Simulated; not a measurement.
# KBiO3 (model cell, started as cubic perovskite with Bi in the octahedra): following an unstable mode, part 3 of 3

Aim: this structure of KBiO3 (model cell, started as cubic perovskite with Bi in the octahedra) is to be tested for unstable modes, and one is followed downhill.

DFT PBEsol, scalar-relativistic, plane waves, PAW; PAW set soft_1.

So far. Step 5 (Energy along the mode, all amplitudes (two of the runs …): The lowest of the steps tried is at 0.32 Å, 11.8 meV/atom below the parent; the bottom of the well need not coincide with a step. Step 7 (The new phase in its own primitive cell): The largest force component left is 0.44 meV/Å and the pressure is -0.003 GPa, within the tolerances set. The cell now holds 14.67 Å³/atom. The relaxed cell has a = 5.956, c = 14.324 Å (conventional setting).

The structure was built from a prototype and need not be the compound's stable phase.

## (8) Modes of the new phase, k-mesh 6×6×6

A relaxed structure may still be a saddle point, so its zone-centre modes are computed. No field response is asked.

Contents of input.yaml:

```yaml
crystal:
  lattice:
    - [2.9779135841, 1.7192992094, 4.7746214415]
    - [-2.9779135841, 1.7192992094, 4.7746214415]
    - [0.0, -3.4385984188, 4.7746214415]
  atoms:
    - { symbol: K, position: [0.75, 0.75, 0.75] }
    - { symbol: K, position: [0.25, 0.25, 0.25] }
    - { symbol: Bi, position: [0.5, 0.5, 0.5] }
    - { symbol: Bi, position: [0.0, 0.0, 0.0] }
    - { symbol: O, position: [0.3037992925, 0.75, 0.1962007075] }
    - { symbol: O, position: [0.6962007075, 0.25, 0.8037992925] }
    - { symbol: O, position: [0.1962007075, 0.3037992925, 0.75] }
    - { symbol: O, position: [0.8037992925, 0.6962007075, 0.25] }
    - { symbol: O, position: [0.25, 0.8037992925, 0.6962007075] }
    - { symbol: O, position: [0.75, 0.1962007075, 0.3037992925] }
kpoints:
  mp_grid: { grid: [6, 6, 6] }
hamiltonian:
  xc: pbesol
  pseudopotentials: { kind: paw, paw: { folder: soft_1 }, xc_functional: pbe }
scf:
  occupations: { method: methfessel_paxton, width: 0.2 }
output:
  eigenvalues: true
phonons:
  method: dfpt
```

Run with:

```console
$ dft run input.yaml --threads 4 --pin off --max-ram 16384MiB --backend cpu --events-out ev --progress --plain --runs-dir out
```

Numbers of over 12 decimals in the logs are rounded to 6 here.

Output:

```text
[...]
Crystal: 10 atoms, lattice volume = 146.674 Å³
Basis set: ecut = 420 eV, 2823 PW (Γ), exchange–correlation on 80×80×80 points (8 copies of the dense FFT grid, shifted against one another)
Bands: 52, of which v1, the nominal top of the filled ones, is band 42 counted from 1 (41 counted from 0)
Symmetry: 12 space group operations
k-points: 112 of 216 (irreducible under 1 space group operation, time reversal used)
[...]
SCF iter   1: F=—  HF=-30884.836893 eV  |F-HF|=—  |Δ(HF+E_count)|=         —  Δρ=6.26e-2  dr2=6.12e0  ethr=3.10e-3  ⟨swp⟩=9.1  Hψ=27376  notcnv=0  defer=42
[...]
SCF iter  10: F=-30882.208735 eV  HF=-30882.208735 eV  |F-HF|=7.28e-12  |Δ(HF+E_count)|=  9.46e-11  S|Δr|=    0.00e0  Δρ=6.30e-8  dr2=5.68e-12  ethr=1.00e-12  ⟨swp⟩=15.1  Hψ=39831  notcnv=0
SCF 1 converged in 10 iterations: F = -30882.208735 eV  dr2 = 5.68e-12
[...]
DFPT response loops at Γ: preconditioner auto → Kerker (q_TF=auto, 2.486 Å⁻¹) (partly filled bands, converged f_vac=0.015); β = 1.00, the filter's whole step (`scf.mixing.beta` (0.50) is not read by the response loops under this deck's `scf.mixing.preconditioner`; to damp them name `kerker` or `kerker_dos`, under which they read `scf.mixing.beta`, and type it under 1.00, their step now; both keys bind the ground state too); Broyden in place of MSR1
SCF converged after 10 iterations
[...]
Free energy (F): -30882.208735 eV
[...]
Internal energy: -30882.225639 eV  (E = F + TS)
E sigma→0 (E₀):  -30882.212961 eV
Entropy (-TS):   0.016905 eV (1.690 meV/atom)
Fermi energy:    7.137948 eV
[...]
--- Band table (eV; the first three rows and the last of 112) ---
  k-point 0: bands = [... 38 lower, 6.3607, 6.4384, 7.0841, 7.0841, 7.2550, 12.2482, 12.3419, 12.6155, ... 6 higher]
  k-point 1: bands = [... 38 lower, 6.3966, 6.4542, 7.0055, 7.0227, 7.2424, 11.2126, 12.7092, 13.0308, ... 6 higher]
  k-point 2: bands = [... 38 lower, 6.5084, 6.5406, 6.8447, 6.8689, 7.4371, 9.8183, 13.7421, 13.9851, ... 6 higher]
  k-point 111: bands = [... 38 lower, 6.5285, 6.5285, 6.5285, 6.5285, 8.5817, 8.5817, 15.1694, 15.1694, ... 6 higher]
--- Phonons (Γ-DFPT): 6 representative perturbations + reference, on 112 of 216 k-points (Σ response iterations 20) ---
  k mesh reduced under 1 symmetry operation, with k and −k counted as one. Each operation leaves every solved perturbation unchanged. A smaller set is not used because it would not reduce the number of displacements times k-points to solve
  ASR residual: 9.607e-5 → 0.000e0 eV/Å²; symmetrization residual: 4.147e-5 eV/Å²
  ASR residual per site (eV/Å²): 1.88e-5 1.88e-5 3.26e-5 3.26e-5 6.62e-5 6.62e-5 9.61e-5 9.61e-5 6.62e-5 6.62e-5
  Γ frequencies (cm⁻¹): 0.00 0.00 0.00 50.90 50.90 119.15 119.15 125.72 132.64 141.03 147.68 147.68 166.04 166.04 175.46 181.66 181.66 186.03 229.53 239.97 239.97 248.18 297.91 297.91 429.34 429.34 512.85 540.58 540.58 620.84
  non-analytic LO–TO correction: not included (Born effective charges unavailable; polar crystals: no LO–TO splitting at Γ)
```

It took 2.8 min on 4 threads of Arm Neoverse V2, shared host; peak memory 2.7 GiB; 11 min of CPU time.

This step gave:

```
sum-rule residual before enforcement                    : 9.61e-5 eV/Å²
point group                                             : -3m
highest optical mode at the zone centre (no LO-TO term) : 620.8 cm⁻¹
lowest optical zone-centre mode                         : 50.9 cm⁻¹
```

Patterns of degenerate modes are one choice out of their space. Modes at Γ, with each element's share of the kinetic energy:

```csv
mode,frequency (cm⁻¹),symmetry,K %,Bi %,O %
1,0.0,acoustic,13,71,16
2,0.0,acoustic,13,71,16
3,0.0,acoustic,13,71,16
4,50.9,Eg,4,0,96
5,50.9,Eg,4,0,96
6,119.2,Eu,8,0,92
7,119.2,Eu,8,0,92
8,125.7,A2u,57,0,42
9,132.6,A2g,99,0,1
10,141.0,A2u,29,25,46
11,147.7,Eu,56,29,15
12,147.7,Eu,56,29,15
13,166.0,Eg,95,0,5
14,166.0,Eg,95,0,5
15,175.5,A1g,0,0,100
16,181.7,Eu,12,83,5
17,181.7,Eu,12,83,5
18,186.0,A1u,0,94,6
19,229.5,A2g,1,0,99
20,240.0,Eu,11,14,75
21,240.0,Eu,11,14,75
22,248.2,A1u,0,6,94
23,297.9,Eg,1,0,99
24,297.9,Eg,1,0,99
25,429.3,Eg,0,0,100
26,429.3,Eg,0,0,100
27,512.9,A2u,0,4,96
28,540.6,Eu,0,4,96
29,540.6,Eu,0,4,96
30,620.8,A2g,0,0,100
```

Displacements in mode 5 (50.9 cm⁻¹), the largest set to 1:
```
K1   0.00 -0.21  0.00
K2   0.00  0.21  0.00
Bi3  0.00  0.00  0.00
Bi4  0.00  0.00  0.00
O5   0.12 -0.51 -0.51
O6  -0.12  0.51  0.51
O7   0.00 -0.71  1.00
O8   0.00  0.71 -1.00
O9   0.11  0.51  0.49
O10 -0.11 -0.51 -0.49
```

Displacements in mode 21 (240.0 cm⁻¹), the largest set to 1:
```
K1  -0.01 -0.38  0.00
K2  -0.01 -0.38  0.00
Bi3  0.15 -0.10  0.00
Bi4 -0.16 -0.09  0.00
O5   0.48  1.00 -0.04
O6   0.48  1.00 -0.04
O7   0.05  0.17  0.08
O8   0.05  0.17  0.08
O9  -0.45  0.97 -0.04
O10 -0.45  0.97 -0.04
```

Before it was imposed, the acoustic sum rule was missed by 9.6e-5 eV/Å². Small misses are needed for a sound result but don't prove that mesh and cutoff are converged. The lowest optical mode is real, 50.9 cm⁻¹.

## (9) Outcome

| Quantity | Value |
| --- | --- |
| unstable mode of the parent | q = (-0.5, -0.5, -0.5), 139i cm⁻¹ |
| depth at the lowest point sampled | 11.8 meV/atom |
| largest atomic shift at that point | 0.32 Å |
| space group reached (within 0.01 Å) | R-3c |
| energy gained over the parent (first relaxation, on the mesh of the frozen mode) | 13.6 meV/atom |
| volume per atom, phase reached | 14.7 Å³ |
| gap on the k-mesh, phase reached | 0.141 eV |
| lowest optical zone-centre mode, phase reached | 50.9 cm⁻¹ |
| highest optical mode at the zone centre (no LO-TO term), phase reached | 621 cm⁻¹ |

In words: Along this mode the structure falls into R-3c, 13.6 meV/atom below the parent. At the parent's cell the well is 11.80 meV/atom deep on the steps tried, with its lowest point at a shift of 0.32 Å. Relaxing atoms and cell changes the gain by +1.81 meV/atom against the lowest step (energies at zero smearing). The new phase has no imaginary mode at the zone centre of its cell; other wavevectors were not checked. Of the 4 patterns followed to their end from this parent, this one reaches the lowest energy. Another end point lies within 1 meV/atom; how such a difference moves with mesh and cutoff was not tested. Each path keeps the symmetry of its pattern, so a lower phase may lie along a pattern not tried. With no gap, or one that is small against the smearing, the frequencies hang on the k mesh and the smearing, most of all near Kohn anomalies. Spin-orbit coupling is left out, which can matter for the heavy elements here. The PAW files were made for PBE and serve the other functionals too. A phonon run warned that its eigensolver left some bands unconverged in a pass. The starting cell was built on a prototype and not taken from a measurement, so the phase need not exist.

[Logs are printed without paths, hosts, clocks, repeated set-up lines and the standing remarks that a program may print on its own settings, such as how far it seeks lower states.]

[Hosts, paths, dates, database ids (printed as entryN), source tags and the programs' standing remarks are cut or masked in the printed files.]
